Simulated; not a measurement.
# Photoemission of C(111) with Li on 50 % of the top atoms and H on the rest, part 2 of 3

Wanted: the XPS lines and the band structure of C(111) with Li on 50 % of the top atoms and H on the rest.

DFT, PBE, plane-wave PAW, default files, scalar-relativistic.

So far, gap on the k-mesh (eV): step 2 (relaxation) 0.500.

**3. Layer-resolved bands, DOS and potential**

This is the main run. States are solved along the surface zone's path and weighed by where they lie along the normal, since photoemission sees the top layers. The cell holds 4 small cells, so the bands are unfolded.

File input.yaml:

```yaml
crystal:
  lattice:
    - [5.044499777, 0.0, 0.0]
    - [2.5222498885, 4.3686649563, 0.0]
    - [0.0, 0.0, 21.7336689229]
  atoms:
    - { symbol: Li, position: [0.0947825057, -0.1895650114, 0.6720245043] }
    - { symbol: Li, position: [0.5947825057, -0.1895650114, 0.6720245043] }
    - { symbol: H, position: [0.0096844011, 0.4806311979, 0.6372571861] }
    - { symbol: H, position: [0.5096844011, 0.4806311979, 0.6372571861] }
    - { symbol: C, position: [0.000189296, -0.0003785919, 0.585302416] }
    - { symbol: C, position: [0.500189296, -0.0003785919, 0.585302416] }
    - { symbol: C, position: [-8.8655e-06, 0.5000177309, 0.5849520506] }
    - { symbol: C, position: [0.4999911345, 0.5000177309, 0.5849520506] }
    - { symbol: C, position: [0.8353963586, 0.3292072828, 0.5640364445] }
    - { symbol: C, position: [0.3353963586, 0.3292072828, 0.5640364445] }
    - { symbol: C, position: [0.8317404968, 0.8365190064, 0.5643541565] }
    - { symbol: C, position: [0.3317404968, 0.8365190064, 0.5643541565] }
    - { symbol: C, position: [0.8331604942, 0.3336790116, 0.4915962093] }
    - { symbol: C, position: [0.3331604942, 0.3336790116, 0.4915962093] }
    - { symbol: C, position: [0.8334410539, 0.8331178923, 0.4912211529] }
    - { symbol: C, position: [0.3334410539, 0.8331178923, 0.4912211529] }
    - { symbol: C, position: [0.1667247885, 0.166550423, 0.4682536326] }
    - { symbol: C, position: [0.6667247885, 0.166550423, 0.4682536326] }
    - { symbol: C, position: [0.1665909237, 0.6668181525, 0.4681128371] }
    - { symbol: C, position: [0.6665909237, 0.6668181525, 0.4681128371] }
    - { symbol: C, position: [0.1666666665, 0.166666667, 0.396842895] }
    - { symbol: C, position: [0.6666666665, 0.166666667, 0.396842895] }
    - { symbol: C, position: [0.1666666665, 0.666666667, 0.396842895] }
    - { symbol: C, position: [0.6666666665, 0.666666667, 0.396842895] }
    - { symbol: C, position: [0.0, 0.0, 0.373153747] }
    - { symbol: C, position: [0.5, 0.0, 0.373153747] }
    - { symbol: C, position: [0.0, 0.5, 0.373153747] }
    - { symbol: C, position: [0.5, 0.5, 0.373153747] }
    - { symbol: H, position: [0.0, 0.0, 0.322080916] }
    - { symbol: H, position: [0.5, 0.0, 0.322080916] }
    - { symbol: H, position: [0.0, 0.5, 0.322080916] }
    - { symbol: H, position: [0.5, 0.5, 0.322080916] }
kpoints:
  mp_grid: { grid: [6, 6, 1] }
scf:
  occupations: { method: fermi_dirac, width: 0.02 }
  n_extra_bands: 23
hamiltonian:
  xc: pbe
  pseudopotentials: { kind: paw }
output:
  forces: true
  write_potential: true
  volumetric_format: []
  dos:
    projected:
      site_lists:
        adsorbate: [0, 1, 2, 3]
        layer_1: [4, 5, 6, 7]
        layer_2: [8, 9, 10, 11]
        layer_3: [12, 13, 14, 15]
        middle: [16, 17, 18, 19]
        other_layers: [20, 21, 22, 23, 24, 25, 26, 27, 28, 29, 30, 31]
    de: 0.05
    e_range: [-30, 12]
    method: { smearing: { sigma: 0.12, scheme: gaussian } }
  eigenstates:
    kpoints:
      - [0.33333333, -0.33333333, 0.0]
      - [0.25, -0.375, 0.0]
      - [0.16666667, -0.41666667, 0.0]
      - [0.08333333, -0.45833333, 0.0]
      - [0.0, 0.5, 0.0]
      - [-0.08333333, 0.45833333, 0.0]
      # [... 29 more points ...]
      - [0.25, 0.5, 0.0]
      - [0.29166667, -0.41666667, 0.0]
    e_range: [-8.0, 6.0]
    unfold:
      supercell_matrix: [[2, 0, 0], [0, 2, 0], [0, 0, 1]]
      layers:
        axis: 3
        edges: [0.138035, 0.424685, 0.424785, 0.575318, 0.575418, 0.856068]
efield:
  axis: 3
  dipole_correction: true
```

Started as:

```console
$ dft run input.yaml --threads 4 --pin off --max-ram 11264MiB --backend cpu --events-out ev --progress --plain --runs-dir out
```

Numbers of over 12 decimals in the logs are rounded to 6 here.

Log:

```text
[...]
Crystal: 32 atoms, lattice volume = 478.961 Å³
Basis set: ecut = 420 eV, 9439 PW (Γ), exchange–correlation on 72×72×300 points (8 copies of the dense FFT grid, shifted against one another)
Bands: 77, of which v1, the nominal top of the filled ones, is band 54 counted from 1 (53 counted from 0)
Symmetry: 4 space group operations
[...]
k-points: 13 of 36 (time reversal used)
[...]
SCF iter   1: F=—  HF=-6522.907299 eV  |F-HF|=—  |Δ(HF+E_count)|=         —  Δρ=8.74e-3  dr2=4.66e0  ethr=1.77e-3  p=-0.140 e·Å  D=-5.28e-2 V/Å  ΔV_dip=1.15 eV  dr2_dipole=7.39e-1  V_vac-E_F(+/−)=4.79/3.65 eV  ⟨swp⟩=15.9  Hψ=7903  notcnv=0  defer=111
[...]
SCF iter  11: F=-6522.219675 eV  HF=-6522.219675 eV  |F-HF|=1.84e-8  |Δ(HF+E_count)|=   1.35e-6  Δρ=2.35e-6  dr2=2.49e-8  ethr=9.26e-11  p=-0.001 e·Å  D=-2.26e-4 V/Å  ΔV_dip=0.00 eV  dr2_dipole=1.69e-9  V_vac-E_F(+/−)=2.95/2.94 eV  ⟨swp⟩=32.3  Hψ=12135  notcnv=0
[...]
SCF 1 converged in 11 iterations: F = -6522.219675 eV  dr2 = 2.49e-8
[...]
NSCF: frozen V_eff on 37 k-points
efield: sawtooth ramp at fractional position 0.9471 (kept from the solve that this one continues, or follows in the run), width 0.1000; the density the first Hamiltonian is built on has a dipole p = -0.001 e·Å; the dipole correction subtracts the counter field D = -2.26e-4 V/Å, which shifts the + side's vacuum level by +0.00 eV against the − side's; the planar-averaged density in the ramp window peaks in size at 2.1e-5 e/Å³
[...]
SCF converged after 11 iterations
Free energy (F): -6522.219675 eV
[...]
Internal energy: -6522.219675 eV  (E = F + TS)
E sigma→0 (E₀):  -6522.219675 eV
Entropy (-TS):   -0.000000 eV (-0.000 meV/atom)
Fermi energy:    2.264653 eV
Dipole field:    D = -0.000190 V/Å  (p = -0.000503 e·Å, saw-weighted, corrected)
Work function:   Φ+ = 2.9467 eV   Φ− = 2.9427 eV
[...]
--- Forces (eV/Å), atoms counted from 1 ---
  atom   1  Li     0.00000000    -0.00430170     0.00840978
  atom   2  Li     0.00000000    -0.00430170     0.00840978
  atom   3  H     -0.00000000    -0.00159800    -0.00332079
  atom   4  H     -0.00000000    -0.00159800    -0.00332079
  atom   5  C      0.00000000     0.00473636    -0.00262709
  atom   6  C      0.00000000     0.00473636    -0.00262709
  atom   7  C      0.00000000    -0.00089861     0.00960528
  atom   8  C      0.00000000    -0.00089861     0.00960528
  atom   9  C     -0.00000000     0.00428260    -0.00295709
  atom  10  C     -0.00000000     0.00428260    -0.00295709
  atom  11  C     -0.00000000     0.00023536    -0.01408832
  atom  12  C     -0.00000000     0.00023536    -0.01408832
  atom  13  C      0.00000000    -0.00995989    -0.00823965
  atom  14  C      0.00000000    -0.00995989    -0.00823965
  atom  15  C      0.00000000     0.00581254    -0.00168654
  atom  16  C      0.00000000     0.00581254    -0.00168654
  atom  17  C      0.00000000     0.00229825     0.00540296
  atom  18  C      0.00000000     0.00229825     0.00540296
  atom  19  C      0.00000000    -0.00187483     0.00703860
  atom  20  C      0.00000000    -0.00187483     0.00703860
  atom  21  C      0.00000000     0.02826137    -0.89538373
  atom  22  C      0.00000000     0.02826137    -0.89538373
  atom  23  C      0.00000000    -0.02536414    -0.98174491
  atom  24  C      0.00000000    -0.02536414    -0.98174491
  atom  25  C      0.00000000     0.00198940     0.82357659
  atom  26  C      0.00000000     0.00198940     0.82357659
  atom  27  C      0.00000000    -0.00317273     0.79447115
  atom  28  C      0.00000000    -0.00317273     0.79447115
  atom  29  H     -0.00000000     0.00087017     0.13206221
  atom  30  H     -0.00000000     0.00087017     0.13206221
  atom  31  H     -0.00000000    -0.00132000     0.12955977
  atom  32  H     -0.00000000    -0.00132000     0.12955977
  max |Σ_I F_I| component: 1.56e-4 eV/Å
--- Band table (eV; the first three rows and the last of 13) ---
  k-point 0: bands = [... 50 lower, 1.1750, 1.6132, 1.6271, 1.7993, 2.5069, 4.4232, 4.7026, 5.0280, ... 19 higher]
  k-point 1: bands = [... 50 lower, 0.8783, 1.3348, 1.3662, 1.8420, 2.6005, 4.5898, 4.6681, 5.1928, ... 19 higher]
  k-point 2: bands = [... 50 lower, -0.3925, 0.7095, 1.6531, 1.9067, 2.7930, 4.6015, 4.6673, 5.0821, ... 19 higher]
  k-point 12: bands = [... 50 lower, -0.4766, -0.0887, 1.7945, 1.9492, 3.0977, 3.7602, 5.0579, 5.5695, ... 19 higher]
```

Elapsed: 80 s, on 4 threads of Arm Neoverse V2, shared host; peak memory 1.8 GiB.

Reading the cycles: dr2 is the Hartree energy of the density residual (eV), the measure of convergence; HF is the Harris–Foulkes estimate of the energy, which meets the free energy F at convergence.

Numbers from this step:

- zero of energy: valence-band maximum
- share of occupied states in no projected shell: 0.0043 of the occupied states in the window

A(k,E), total over k along the path and E. Zero: valence-band maximum.

Values in eV⁻¹, 12 rows by 16 columns, each cell a mean:
```
0.47 0.51 0.97 1.03 1.09 0.95 1.12 1.00 1.09 1.63 1.59 1.04 1.24 0.59 0.66 0.60
0.02 0.03 0.05 0.85 1.15 0.99 0.86 0.91 1.13 1.22 0.69 0.33 0.14 0.17 0.08 0.02
0.01 0.21 0.22 0.06 0.71 1.49 1.29 1.45 1.27 0.38 0.07 0.44 0.40 0.29 0.04 0.01
0.10 0.11 0.45 0.63 0.11 0.14 0.53 0.32 0.09 0.25 0.70 0.16 0.05 0.06 0.13 0.08
0.03 0.03 0.05 0.21 0.75 0.75 0.76 0.76 0.75 0.63 0.06 0.03 0.03 0.03 0.03 0.03
0.36 0.41 0.45 0.49 0.58 1.01 2.12 1.81 0.78 0.51 0.44 0.44 0.43 0.42 0.37 0.36
0.02 0.02 0.03 0.05 0.54 1.83 2.05 2.04 1.15 0.46 0.06 0.04 0.03 0.03 0.02 0.02
0.12 0.05 0.34 0.74 1.60 2.34 2.20 2.31 2.03 1.45 1.25 0.40 0.12 0.06 0.09 0.13
0.08 0.64 0.51 1.04 1.65 1.15 0.26 0.48 1.68 1.40 1.28 1.43 1.59 1.29 0.50 0.08
1.75 1.00 1.02 1.90 1.62 0.45 0.10 0.14 0.95 1.49 1.23 1.08 1.03 0.92 0.96 1.51
1.01 0.90 1.74 1.22 1.14 0.48 0.47 0.48 0.69 0.91 0.77 1.47 1.56 1.53 1.66 1.25
0.20 1.29 1.30 1.21 0.18 0.09 0.13 0.11 0.11 0.88 0.89 0.61 1.23 1.72 1.03 0.29
```
Columns: k along the path (Å⁻¹) from 0 to 3.93; rows upwards: E (eV) from -7.44 to 5.71.

A(k,E), top over k along the path and E. Zero: valence-band maximum.

Ten even steps from '_' (0.01 eV⁻¹) to '@' (1.19 eV⁻¹), each cell a mean:
```
::==::..::==..::....::::::::::::::::::**::__....______::++--
..::====--::**--::..............::::++::....--====++****==::
______________----::::______..::::==....::--..______________
________________::==..::::::..--==..________________________
____________________--==------..____________......__________
____--++##--____________________________%%##==------::..____
__________**%%______________________==%%..______________..__
____________::%%++..____________::%%**..____________________
________________==******++++******..________________________
------------==--::..__......__....--------------------------
______________..--**%%@@@@@@@@##==..________......__________
__________________..--==**++::....__________________________
________________..::::==::--==::__..________________________
______________..::..==::::::::----......____________________
______________..::--::..____::::::--....::::....____________
______..______::::::__________::....::::__....::::..________
____..______--..::..____________::::__..--::::..........____
--::......--::::::..____________..::::..____..::::__....::--
........::::::::..__..............::..__::::....::--....::..
______..--..::..____________________..____........::--..____
____..::::..::____________________............::::::..::____
____::..::--..______________________....______............__
```
Columns: k along the path (Å⁻¹) from 0 to 3.93; rows upwards: E (eV) from -7.44 to 5.71.

A(k,E), middle over k along the path and E. Zero: valence-band maximum.

Values in eV⁻¹, 12 rows by 16 columns, each cell a mean:
```
0.07 0.05 0.06 0.04 0.05 0.08 0.09 0.08 0.13 0.32 0.40 0.44 0.61 0.17 0.10 0.10
0.00 0.00 0.00 0.03 0.04 0.04 0.04 0.04 0.05 0.07 0.07 0.05 0.04 0.03 0.01 0.00
0.00 0.01 0.01 0.00 0.03 0.06 0.06 0.06 0.05 0.02 0.01 0.03 0.03 0.02 0.00 0.00
0.00 0.01 0.03 0.05 0.02 0.01 0.03 0.02 0.01 0.03 0.05 0.01 0.01 0.01 0.01 0.00
0.01 0.01 0.01 0.03 0.13 0.19 0.22 0.21 0.16 0.09 0.01 0.01 0.01 0.01 0.01 0.01
0.10 0.13 0.16 0.17 0.13 0.30 0.90 0.72 0.19 0.16 0.17 0.16 0.14 0.13 0.11 0.10
0.01 0.01 0.01 0.02 0.29 0.84 0.67 0.75 0.57 0.25 0.03 0.02 0.01 0.01 0.01 0.01
0.04 0.02 0.18 0.38 0.74 1.10 1.37 1.33 0.89 0.68 0.68 0.22 0.07 0.03 0.04 0.04
0.04 0.33 0.26 0.50 0.80 0.67 0.12 0.27 0.93 0.66 0.48 0.71 0.83 0.67 0.25 0.04
0.90 0.43 0.46 0.90 0.80 0.25 0.04 0.06 0.47 0.76 0.68 0.39 0.34 0.38 0.47 0.79
0.34 0.41 0.79 0.50 0.61 0.18 0.17 0.17 0.34 0.38 0.38 0.80 0.83 0.64 0.69 0.44
0.09 0.54 0.54 0.62 0.11 0.04 0.05 0.05 0.05 0.47 0.36 0.25 0.54 0.86 0.40 0.12
```
Columns: k along the path (Å⁻¹) from 0 to 3.93; rows upwards: E (eV) from -7.44 to 5.71.

A(k,E), bottom over k along the path and E. Zero: valence-band maximum.

Values in eV⁻¹, 12 rows by 16 columns, each cell a mean:
```
0.02 0.02 0.53 0.27 0.21 0.26 0.30 0.28 0.29 0.36 0.58 0.43 0.30 0.09 0.03 0.03
0.00 0.00 0.03 0.58 0.26 0.16 0.15 0.16 0.15 0.50 0.45 0.03 0.02 0.01 0.00 0.00
0.00 0.00 0.01 0.02 0.55 0.68 0.40 0.55 0.72 0.31 0.01 0.01 0.01 0.00 0.00 0.00
0.00 0.00 0.00 0.01 0.02 0.08 0.35 0.21 0.04 0.01 0.01 0.00 0.00 0.00 0.00 0.00
0.00 0.00 0.00 0.01 0.03 0.07 0.11 0.10 0.05 0.02 0.01 0.00 0.00 0.00 0.00 0.00
0.00 0.01 0.01 0.03 0.04 0.16 0.52 0.41 0.09 0.03 0.02 0.01 0.01 0.01 0.01 0.00
0.00 0.00 0.01 0.01 0.16 0.62 0.80 0.78 0.37 0.14 0.01 0.01 0.01 0.01 0.00 0.00
0.01 0.01 0.13 0.27 0.59 0.86 0.61 0.70 0.77 0.54 0.39 0.12 0.04 0.02 0.01 0.01
0.02 0.20 0.18 0.36 0.59 0.33 0.09 0.15 0.52 0.49 0.55 0.50 0.52 0.41 0.15 0.02
0.52 0.39 0.38 0.67 0.55 0.13 0.04 0.05 0.32 0.48 0.38 0.46 0.46 0.37 0.35 0.43
0.58 0.37 0.62 0.47 0.37 0.19 0.18 0.19 0.23 0.36 0.26 0.47 0.50 0.60 0.69 0.68
0.06 0.47 0.49 0.40 0.05 0.04 0.06 0.05 0.04 0.29 0.34 0.24 0.48 0.62 0.41 0.09
```
Columns: k along the path (Å⁻¹) from 0 to 3.93; rows upwards: E (eV) from -7.44 to 5.71.

Peaks of A(k,E) at the labelled points: for each region the eleven nearest the zero at most, each over 6 % of that point's highest, less those above the energy where the solved bands run out; weight and spread sum the levels within three half widths or 0.3 eV, so near peaks share levels. Peaks of the spectral function, the first 40 of 102 rows:

```
point  weight on  E (eV)  A (1/eV)  weight near the peak  rms spread of levels (eV)
    K      total   -5.52     3.837                 1.747                       0.12
    K      total   -5.26     4.737                 2.899                      0.215
    K      total   -4.96     4.628                 1.481                      0.103
    K      total   -2.62     0.632                 0.155                          0
    K      total    -0.1     1.646                 0.419                          0
    K      total    1.64     0.296                 0.073                          0
    K      total    4.96     0.675                 0.161                          0
    K        top    -5.5     0.221                  0.12                       0.13
    K        top   -5.24      0.37                  0.34                      0.195
    K        top   -4.96     1.145                 0.377                      0.083
    K        top   -2.62     0.432                 0.108                          0
    K        top    -0.1     1.171                 0.298                          0
    K        top    1.64     0.289                 0.072                          0
    K        top    4.96     0.596                 0.144                          0
    K     middle   -5.26     2.467                 1.338                      0.176
    K     middle   -4.96     2.871                 0.859                      0.093
    K     middle   -2.62     0.186                 0.045                          0
    K     middle    -0.1     0.461                 0.117                          0
    K     bottom   -5.52     2.978                 1.067                      0.113
    K     bottom   -5.28     1.919                 1.155                      0.125
    K     bottom    -4.9     0.622                 0.156                      0.043
    Γ      total   -4.08     0.948                 0.227                          0
    Γ      total   -2.68     2.691                 0.577                          0
    Γ      total    -2.3     8.102                 1.994                      0.003
    Γ      total   -1.36      7.97                 1.994                       0.01
    Γ      total   -0.82     3.329                 0.728                          0
    Γ      total   -0.38     8.061                 1.998                      0.007
    Γ      total     0.5      3.49                 0.849                          0
    Γ      total    2.42     4.056                 0.993                          0
    Γ      total    3.02     4.058                 0.988                          0
    Γ      total    3.78     3.889                 0.962                          0
    Γ      total    4.86     2.061                 0.485                          0
    Γ        top   -4.08     0.221                 0.053                          0
    Γ        top   -2.68     0.373                 0.083                          0
    Γ        top    -2.3     0.614                 0.144                      0.003
    Γ        top   -1.36     1.944                 0.479                       0.01
    Γ        top   -0.82     2.637                 0.649                          0
    Γ        top   -0.38     1.346                 0.314                      0.007
    Γ        top     0.5     2.004                 0.497                          0
    Γ        top    2.42     0.265                 0.058                          0
```

The DOS has structure finer than the step of the table below, so its rows give means over 1 eV, whole bins alone (the curve runs from -22.6 to 6.63 eV). Peaks (eV: height): total -5.1: 13.4, 5.3: 13.6, 6.0: 13.6, 6.5: 16.0; C 2p -6.3: 11.3, -5.1: 11.9, -3.9: 11.2, -3.2: 9.61; C 2s -18.6: 3.23, -16.2: 3.41, -15.8: 4.16, -14.9: 5.67; H 1s -5.5: 1.28, -4.9: 1.45, 4.4: 1.19, 5.3: 1.36; Li 2s -0.2: 1.50, 1.0: 1.51, 1.7: 1.47, 2.3: 0.937.

* holds the states left over by the projection beside any projected weight of its own. DOS against E, zero at the valence-band maximum; means over each step; values in states/eV/cell:

```
E (eV)  total    C 2p    C 2s     H 1s    Li 2s  Li 2p*
   -22      0       0       0        0        0       0
   -21  0.318  0.0410   0.263  0.00787  0.00374       0
   -20   1.24   0.311   0.891   0.0221  0.00820       0
   -19   2.24   0.693    1.45   0.0583   0.0183       0
   -18   2.18   0.777    1.32   0.0541   0.0102       0
   -17   3.05    1.10    1.84   0.0874   0.0112       0
   -16   4.40    1.66    2.58    0.116  0.00943       0
   -15   4.43    1.71    2.58    0.115  0.00387       0
   -14   3.30    1.35    1.83    0.113  0.00161       0
   -13   2.83    1.34    1.34    0.131   7.9e-4       0
   -12   4.38    2.77    1.37    0.194  0.00689  0.0224
   -11   5.81    3.75    1.74    0.268  0.00756  0.0401
   -10   4.06    2.59    1.26    0.190  0.00287  0.0222
    -9   4.76    3.37   0.968    0.377   0.0153  0.0311
    -8   7.69    6.15   0.935    0.555   0.0153  0.0415
    -7   6.63    5.49   0.657    0.443  0.00838  0.0281
    -6   10.1    8.71   0.665    0.652   0.0107  0.0354
    -5   10.7    9.22   0.538    0.916   0.0267  0.0342
    -4   8.95    8.23   0.332    0.350   0.0186  0.0237
    -3   8.17    7.44   0.219    0.462   0.0149  0.0286
    -2   3.23    3.00  0.0847    0.124  0.00559  0.0152
    -1   1.91    1.54  0.0472  0.00849    0.300  0.0174
     0   3.72    2.64   0.245   0.0414    0.669   0.128
     1   1.98   0.700  0.0966   0.0381    0.838   0.308
     2   1.87   0.231  0.0887    0.116    0.760   0.670
     3   2.95   0.317   0.134    0.391    0.114    1.99
     4   4.49   0.443   0.232    0.585   0.0217    3.20
     5   7.41    1.27   0.806    0.628    0.239    4.46
     6   10.1    2.91    1.42    0.559    0.123    5.12
```

This run's widths, added to any smearing of the DOS itself: Gaussian 0.35 eV, Lorentzian 0.2 eV plus 0.05 an eV of depth. Intensity against binding energy, zero at the valence-band maximum; values in % of the maximum within 13 eV:

```
binding energy (eV)  21.2 eV  40.8 eV  250 eV  1486.7 eV  5414.7 eV
                 -1     2.85     3.35    3.69       2.07       1.74
                  0     60.4     80.0    74.6       32.4       24.1
                  1     20.3     21.7    21.6       9.24       6.59
                  2     38.7     35.4    34.2       14.4       10.0
                  3     77.3     68.1    66.8       28.3       19.7
                  4     83.5     71.8    78.3       37.6       28.0
                  5     99.4     90.1    93.3       48.1       37.9
                  6     86.9     77.7    89.7       52.3       43.9
                  7     60.5     55.7    73.1       50.1       44.9
                  8     62.3     59.9    82.4       60.6       55.7
                  9     39.4     40.7    67.5       57.6       55.5
                 10     30.6     33.6    76.7       75.2       74.9
                 11     29.3     41.8    99.1       98.9       99.0
                 12        -     34.8    88.1       88.5       88.4
                 13        -     23.7    77.6       85.0       86.7
                 14        -     25.1    93.4        106        108
                 15        -     27.7     110        127        131
                 16        -     25.4     104        122        126
                 17        -     20.2    84.2       98.4        102
                 18        -     15.6    67.5       79.4       82.2
                 19        -     11.8    54.4       65.5       68.2
                 20        -     6.92    34.4       43.7       46.0
                 21        -     3.39    16.8       21.4       22.5
                 22        -     1.58    6.88       8.42       8.80
```

[end of part 2 of 3]

[Logs are printed without paths, hosts, clocks, repeated set-up lines and the standing remarks that a program may print on its own settings, such as how far it seeks lower states.]

[Hosts, paths, dates, database ids (printed as entryN), source tags and the programs' standing remarks are cut or masked in the printed files.]

[Maps of the electrostatic potential energy from the program leave out the sawtooth potential of an applied field or a dipole correction, so their vacuum need not be flat; work functions include it.]
